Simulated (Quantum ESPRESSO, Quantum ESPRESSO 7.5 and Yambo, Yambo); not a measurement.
# How the form of the self-energy moves the gap of PbO2 (1T monolayer)

Aim: compare treatments of exchange, screening and correlation for the gap of PbO2 (1T monolayer).

Program: Quantum ESPRESSO 7.5 and Yambo 5.3.0. Level of theory: PBE and many-body steps on it, plane waves. Results are calculated unless marked as measured.

## (1) Set-up

The cell holds 3 atoms: 1 Pb and 2 O. Its edges and angles: a = 3.421 Å, b = 3.421 Å, c = 14.000 Å, α = 90.0°, β = 90.0°, γ = 120.0°. Vacuum lies along c.

The structure was relaxed with PBE. The runs that relaxed it are not among those shown. Spin-orbit coupling is left out unless a step names it.

## (2) Empty states on the mesh, 9×9×1 mesh, 292 bands

This step: Quantum ESPRESSO 7.5; DFT, PBE, plane waves, norm-conserving pseudopotentials.

The sums over transitions need many empty states on a uniform mesh; this step solves for them.

Contents of pw.in:

```
&control
  calculation = 'nscf'
  prefix = 'x'
  outdir = 'o'
  pseudo_dir = 'pseudo'
/
&system
  ibrav = 0
  nat = 3
  ntyp = 2
  ecutwfc = 76.0
  nbnd = 292
  force_symmorphic = .true.
/
&electrons
  conv_thr = 1e-9
  electron_maxstep = 80
  diago_full_acc = .true.
  diago_thr_init = 5e-6
/
ATOMIC_SPECIES
  Pb 207.2 Pb.upf
  O 15.999 O.upf
CELL_PARAMETERS angstrom
  3.4214993371 0.0000000002 0.0000000000
  -1.7107496687 2.9631053448 0.0000000000
  0.0000000000 0.0000000000 14.0000000000
ATOMIC_POSITIONS crystal
  Pb 0.0000000000 0.0000000000 0.5000000000
  O 0.3333333333 0.6666666667 0.5760394741
  O 0.6666666667 0.3333333333 0.4239605259
K_POINTS automatic
  9 9 1 0 0 0
```

Command:

```
> OMP_NUM_THREADS=1 mpirun -n 4 pw.x -nk 4 -in pw.in > pw.out
```

Output:

```text
Program PWSCF v.7.5 starts

     This program is part of the open-source Quantum ESPRESSO suite
     for quantum simulation of materials; please cite
         "P. Giannozzi et al., J. Phys.:Condens. Matter 21 395502 (2009);
         "P. Giannozzi et al., J. Phys.:Condens. Matter 29 465901 (2017);
         "P. Giannozzi et al., J. Chem. Phys. 152 154105 (2020);
     in publications or presentations arising from this work. More details at

     Atomic positions and unit cell read from directory:
     o/x.save/

     Message from routine setup:
[...]
30.4294  30.4334  30.7733  31.1605  31.8660  32.1384  32.6267  33.1223
     [... 25 further rows ...]
    86.1773  86.4719  86.8519  86.9586  87.3040  87.5270  88.2774  88.3193
    88.4278  88.8283  88.8688  89.2125

          k =-0.0000 0.3849 0.0000 ( 10720 PWs)   bands (ev):

     [... further k-points ...]

     highest occupied, lowest unoccupied level (ev):    -2.8329   -1.5876

     XML data file, pseudopotentials, collected wavefunctions

=------------------------------------------------------------------------------=
   JOB DONE.
=------------------------------------------------------------------------------=
```

Run time: 1.7 min. Hardware: 4 MPI ranks of Arm Neoverse V2, shared host; peak memory 1.3 GiB; 7 min of CPU time.

This step gave:

```
gap                                                           : 1.245 eV
k of the valence top                                          : 0.2222, 0.3333, 0
k of the conduction bottom                                    : 0, 0, 0
least direct gap                                              : 1.603 eV
k points computed                                             : 12
lowest point of the top converged band, above the valence top : 89.9457 eV
```

On this mesh the gap is 1.245 eV.

The density comes from a self-consistent run that is not shown.

## (3) Conversion and set-up

This step: Yambo 5.3.0; conversion and set-up on PBE, plane waves, norm-conserving pseudopotentials.

The states are converted to the many-body program's format and the q mesh is built.

Command:

```
> (cd o/x.save; p2y > p2y.log; mv SAVE ../..); yambo > setup.log
```

Output:

```text
 Yambo, version 5.3.0

 [02] CORE Variables Setup
 =========================

  [02.01] Unit cells
  ==================

  Cell kind             :  HCP
  Atoms in the cell     :  Pb  O
  number of Pb atoms    :  1
  number of O  atoms    :  2

  List of atomic masses
  Mass of Pb    :  207.2000
  Mass of O     :  15.99900

  List of atomic coordinates    : [cc]
  Pb1       :   0.00000   0.00000  13.22808  order 1
  O1       : -0.51226E-09   3.7330       15.240      order 2
  O2       :   3.23285   1.86649  11.21637  order 3

[...]
K/Q-points units:
 rlu = crystal or reduced units; cc = cartesian coordinates; iku = interal k-units

 Q [ 1]         [rlu]:  0.000000  0.000000  0.000000
 Q [ 2]         [rlu]: -0.19939E-16  0.11111       0.0000
 Q [ 3]         [rlu]: -0.39878E-16  0.22222       0.0000
[...]
Q [ 8]         [rlu]:  0.111111  0.333333  0.000000
 Q [ 9]         [rlu]:  0.111111  0.444444  0.000000
 Q [10]         [rlu]:  0.222222  0.222222  0.000000
 Q [11]         [rlu]:  0.222222  0.333333  0.000000
 Q [12]         [rlu]:  0.333333  0.333333  0.000000

  [03.01] X indexes
  =================

   [03.01.01] Sigma indexes
   ========================

 [06] Game Over & Game summary
```

## (4) G0W0, Godby-Needs plasmon pole

Now the one-shot GW correction: screening in the RPA, then the self-energy of the levels asked for.

This step: G0W0 on PBE, plane waves, norm-conserving pseudopotentials.

Contents of gw2.in:

```
HF_and_locXC
gw0
dyson
ppa
em1d
rim_cut
rim_w
RandQpts= 3000000
RandGvec= 100 RL
CUTGeo= "slab z"
RandGvecW= 9 RL
EXXRLvcs= 76 Ry
VXCRLvcs= 304 Ry
Chimod= "HARTREE"
% BndsRnXp
 1 | 144 |
%
NGsBlkXp= 10.5 Ry
% LongDrXp
 1 | 1 | 0 |
%
% GbndRnge
 1 | 144 |
%
DysSolver= "n"
ExtendOut
PPAPntXp= 27.21138 eV
% QPkrange
 11 | 11 | 16 | 19 |
 1 | 1 | 16 | 19 |
%
```

Command:

```
> OMP_NUM_THREADS=1 mpirun -n 4 yambo -F gw2.in -J gw2 -C gw2 > gw2.log
```

Output:

```text
 Yambo, version 5.3.0

 [02] CORE Variables Setup
 =========================

  [... cell, symmetries and grids as in the set-up ...]

  [02.05] Energies & Occupations
  ==============================

  [X] === General ===
  [X] Electronic Temperature                        :  0.000000  0.000000 [eV K]
  [X] Bosonic    Temperature                        :  0.000000  0.000000 [eV K]
  [X] Finite Temperature mode                       : no
  [X] El. density                                   :  0.23955E+24 [cm-3]
  [X] Fermi Level                                   : -2.832903 [eV]

  [X] === Gaps and Widths ===
  [X] Conduction Band Min                           :  1.245266 [eV]
  [X] Valence Band Max                              :  0.000000 [eV]
  [X] Filled Bands                                  :  17
  [X] Empty Bands                                   :   18  292
  [X] Direct Gap                                    :  1.603029 [eV]
  [X] Direct Gap localized at k                     :  1
  [X] Indirect Gap                                  :  1.245266 [eV]
  [X] Indirect Gap between kpts                     :  11   1
  [X] Last valence band width                       :  0.357763 [eV]
  [X] 1st conduction band width                     :  2.439763 [eV]

 [03] Transferred momenta grid and indexing
 ==========================================

 IBZ Q-points                                      :  12
 BZ  Q-points                                      :   81

 K/Q-points units:
 rlu = crystal or reduced units; cc = cartesian coordinates; iku = interal k-units

 Q [ 1]         [rlu]:  0.000000  0.000000  0.000000
 Q [ 2]         [rlu]: -0.19939E-16  0.11111       0.0000
 Q [ 3]         [rlu]: -0.39878E-16  0.22222       0.0000
 Q [ 4]         [rlu]: -0.59817E-16  0.33333       0.0000
 Q [ 5]         [rlu]: -0.79755E-16  0.44444       0.0000
 Q [ 6]         [rlu]:  0.111111  0.111111  0.000000
 Q [ 7]         [rlu]:  0.111111  0.222222  0.000000
 Q [ 8]         [rlu]:  0.111111  0.333333  0.000000
 Q [ 9]         [rlu]:  0.111111  0.444444  0.000000
 Q [10]         [rlu]:  0.222222  0.222222  0.000000
 Q [11]         [rlu]:  0.222222  0.333333  0.000000
 Q [12]         [rlu]:  0.333333  0.333333  0.000000

 [04] Coloumb potential Random Integration (RIM)
 ===============================================

 Performing RIM of v_slab

  [04.01] RIM initialization
  ==========================

  * Diagonal components only detected *

  8 x (sBL volume)        :  0.025577 [a.u.]
  sBZ random points       :  3000000
  Points outside the sBZ  :  24000829
  RL volume               :  0.258971 [a.u.]
  Integrated volume       :  0.258962 [a.u.]

  [04.02] RIM integrals
  =====================

  Gamma point sphere radius             :  0.029275 [a.u.]
  Points outside the sphere             :  2398884
  [Int_sBZ(q=0) 1/q^2]*(Vol_sBZ)^(-1/3) =:  7.175658
                                 should be <:  7.795600

  Summary of Coulomb integrals for non-metallic bands |Q|[au] RIM/Bare

  Q [1] 0.100000E-4 0.920475 * Q [2] 0.124678 0.875312
  Q [6] 0.215949 0.976526 * Q [3] 0.249357 0.990723
  Q [7] 0.329868 1.005229 * Q [4] 0.374035 1.007390
  Q [10] 0.431899 1.007935 * Q [8] 0.449535 1.007809
  Q [5] 0.498714 1.007195 * Q [11] 0.543461 1.006523
  Q [9] 0.571348 1.006069 * Q [12] 0.647848 1.004968
  Non-periodic chartesian directions : none
  Optical renormalization            :  26.45617 [au]
  Polarizability dimension           : length

 [05] Coloumb potential CutOffslab
 =================================

 Cut directionsZ
 Slab Cutoff:Z
 Symmetry test passed : yes

 [WARNING] [Xp] User bands 1-144 break level degeneracy

 [06] Dipoles
 ============

  [06.01] Setup: observables and procedures
  =========================================

  [WARNING] [x,Vnl] slows the Dipoles computation. To neglect it rename the ns.kb_pp file

 [07] Dynamic Dielectric Matrix (PPA)
 ====================================

 [WR./gw2//ndb.pp]---------------------------------------------------------------
[...]
BZ energy Double Grid                            : no
  BZ energy DbGd points                            : 0
  BZ Q point size factor                           : -1.000000
  X Optical Averaged directions                    : none

 [08] Local Exchange-Correlation + Non-Local Fock
 ================================================

 [VXC] Plane waves :   85605
 [EXS] Plane waves :  10627

 QP @ state[ 1 ] K range:  1  1
 QP @ state[ 1 ] b range:  16  19
 QP @ state[ 2 ] K range:  11  11
 QP @ state[ 2 ] b range:  16  19

 [xc] Functional : Perdew, Burke & Ernzerhof(X)+Perdew, Burke & Ernzerhof(C)
 [xc] LIBXC used to calculate xc functional
  PP Number of Atomic Species                      :  2
  NLCC RL compoments                               :   85605
  PP Number of Atomic Species                      :  2
  NLCC RL compoments                               :   85605

 [xc] E_xc :  -22.91157 [Ha]
      E_xc :  -45.82313 [Ry]

  Local XC kind (lXC) : Perdew, Burke & Ernzerhof(X)+Perdew, Burke & Ernzerhof(C)
  Non-Local XC kind (nlXC) : Hartree-Fock

  Corrections @ K [1] :  [eV]
 <16|nlXC|16> = -24.60408  0.50286E-17 <16|lXC|16> = -20.20683  0.000000
 <17|nlXC|17> = -24.60408  0.63625E-17 <17|lXC|17> = -20.20683  0.37763E-15
 <18|nlXC|18> = -15.66256  0.33404E-17 <18|lXC|18> = -17.10195 -0.56645E-15
 <19|nlXC|19> = -7.811695  0.34811E-18 <19|lXC|19> = -11.71536  0.000000

  Corrections @ K [11] :  [eV]
 <16|nlXC|16> = -24.47408 -0.56080E-17 <16|lXC|16> = -19.42347  0.37763E-15
 <17|nlXC|17> = -24.87417 -0.21008E-16 <17|lXC|17> = -19.61233  0.94408E-16
 <18|nlXC|18> = -15.40106  0.22291E-17 <18|lXC|18> = -19.48612  0.47204E-16
 <19|nlXC|19> = -8.182068  0.92557E-18 <19|lXC|19> = -13.32882 -0.59005E-17

 [09] Dyson equation: Newton solver
 ==================================

  [09.01] RIM-W interpolation
  ===========================

  [WARNING] RIM-W works only for 2D semiconductors with slab cutoff
  Found compatible q grid: 2D
  q_min[ 1 ]:  0.11111      0.75083E-12   0.0000     [rlu]
   0.111111  0.055556  0.000000 [iku]
  q_min[ 2 ]:  0.20096E-11  0.11111       0.0000     [rlu]
  -0.54901E-11  0.11111       0.0000     [iku]
  G-vectors :   9
  G-vectors loaded:   61
  Number of interpolated frequencies:  2

  Evaluating coefficients q = 0
  Evaluating coefficients q = 0

  [09.02] RIM-W integrals
  =======================

  8 x (sBL volume)        :  0.025577 [a.u.]
  sBZ random points       :  3000000
  Points outside the sBZ  :  24000829
  RL volume               :  0.258971 [a.u.]
  Integrated volume       :  0.258962 [a.u.]

  [09.03] RIM integrals
  =====================

  Comparison between head Wc = W - v averages: < Wc > [au] RIM-W/RIM

   < -Wc [Q = 1] > 0.159731E-1 0.128600E-4 * < -Wc [Q = 2] > 0.004255 0.004157
   < -Wc [Q = 3] > 0.976019E-3 0.963754E-3 * < -Wc [Q = 4] > 0.357587E-3 0.354319E-3
   < -Wc [Q = 5] > 0.166328E-3 0.165271E-3 * < -Wc [Q = 6] > 0.001364 0.001344
   < -Wc [Q = 7] > 0.494482E-3 0.489783E-3 * < -Wc [Q = 8] > 0.221313E-3 0.219891E-3
   < -Wc [Q = 9] > 0.114657E-3 0.114136E-3 * < -Wc [Q = 10] > 0.247394E-3 0.245874E-3
   < -Wc [Q = 11] > 0.132980E-3 0.132429E-3 * < -Wc [Q = 12] > 0.811701E-4 0.809346E-4

  Comparison between head Wc = W - v averages: < Wc > [au] RIM-W/RIM

   < -Wc [G = 1,G`=0] > 0.159731E-1 0.128600E-4 * < -Wc [G = 2,G`=0] >-0.962716E-3  0.00000
   < -Wc [G = 3,G`=0] >-0.962744E-3  0.00000 * < -Wc [G = 4,G`=0] > 0.289177E-4  0.00000
   < -Wc [G = 5,G`=0] > 0.289205E-4  0.00000 * < -Wc [G = 6,G`=0] > 0.255670E-4  0.00000
   < -Wc [G = 7,G`=0] > 0.255619E-4  0.00000 * < -Wc [G = 8,G`=0] >-0.883033E-5  0.00000
   < -Wc [G = 9,G`=0] >-0.883001E-5  0.00000

 [10] G0W0 (W PPA)
 =================

 [  GW  ] Bands range     :    1  144
 [GW/PPA] G damping       :  0.100000 [eV]

 QP @ state[ 1 ] K range:  1  1
 QP @ state[ 1 ] b range:  16  19
 QP @ state[ 2 ] K range:  11  11
 QP @ state[ 2 ] b range:  16  19

  Sc/G bands                                       :    1  144
  Sc/G damping                                     :  0.100000 ev
  Sc bands terminator                              : no
  Sx RL components                                 :  10627

  QP @ state[ 1 ] K range                          :  1  1
  QP @ state[ 1 ] b range                          :  16  19
  QP @ state[ 2 ] K range                          :  11  11
  QP @ state[ 2 ] b range                          :  16  19
  GF energies kind                                 : Perdew, Burke & Ernzerhof(X)+Perdew, Burke & Ernzerhof(C)
  GF WF`s kind                                     : Perdew, Burke & Ernzerhof(X)+Perdew, Burke & Ernzerhof(C)
  Xs energies kind                                 : Perdew, Burke & Ernzerhof(X)+Perdew, Burke & Ernzerhof(C)
  Xs WF`s kind                                     : Perdew, Burke & Ernzerhof(X)+Perdew, Burke & Ernzerhof(C)

 [14] Game Over & Game summary
```

This step gave:

```yaml
g0w0_gap_on_the_points_computed: 2.730 eV
starting_gap_on_the_mesh: 1.245 eV
k_of_the_valence_top: 0.2222, 0.3333, 0
k_of_the_conduction_bottom: 0, 0, 0
least_direct_g0w0_gap_on_the_computed_points: 2.988 eV
z_at_the_valence_top: 0.7289
z_at_the_conduction_bottom: 0.7758
```

The gap on the mesh goes from 1.25 eV to 2.73 eV, a correction of +1.48 eV.

[end of part 1 of 2]

[Paths, hosts, dates, memory and timing lines, banners, echoed tables and standing remarks are left out of the program output.]

[Logs are printed without paths, hosts, clocks, repeated set-up lines and the standing remarks that a program may print on its own settings, such as how far it seeks lower states.]

[Runs of the session that timed out or met a known fault of the program may be left out.]

[Hosts, paths, dates, database ids (printed as entryN), source tags and the programs' standing remarks are cut or masked in the printed files.]
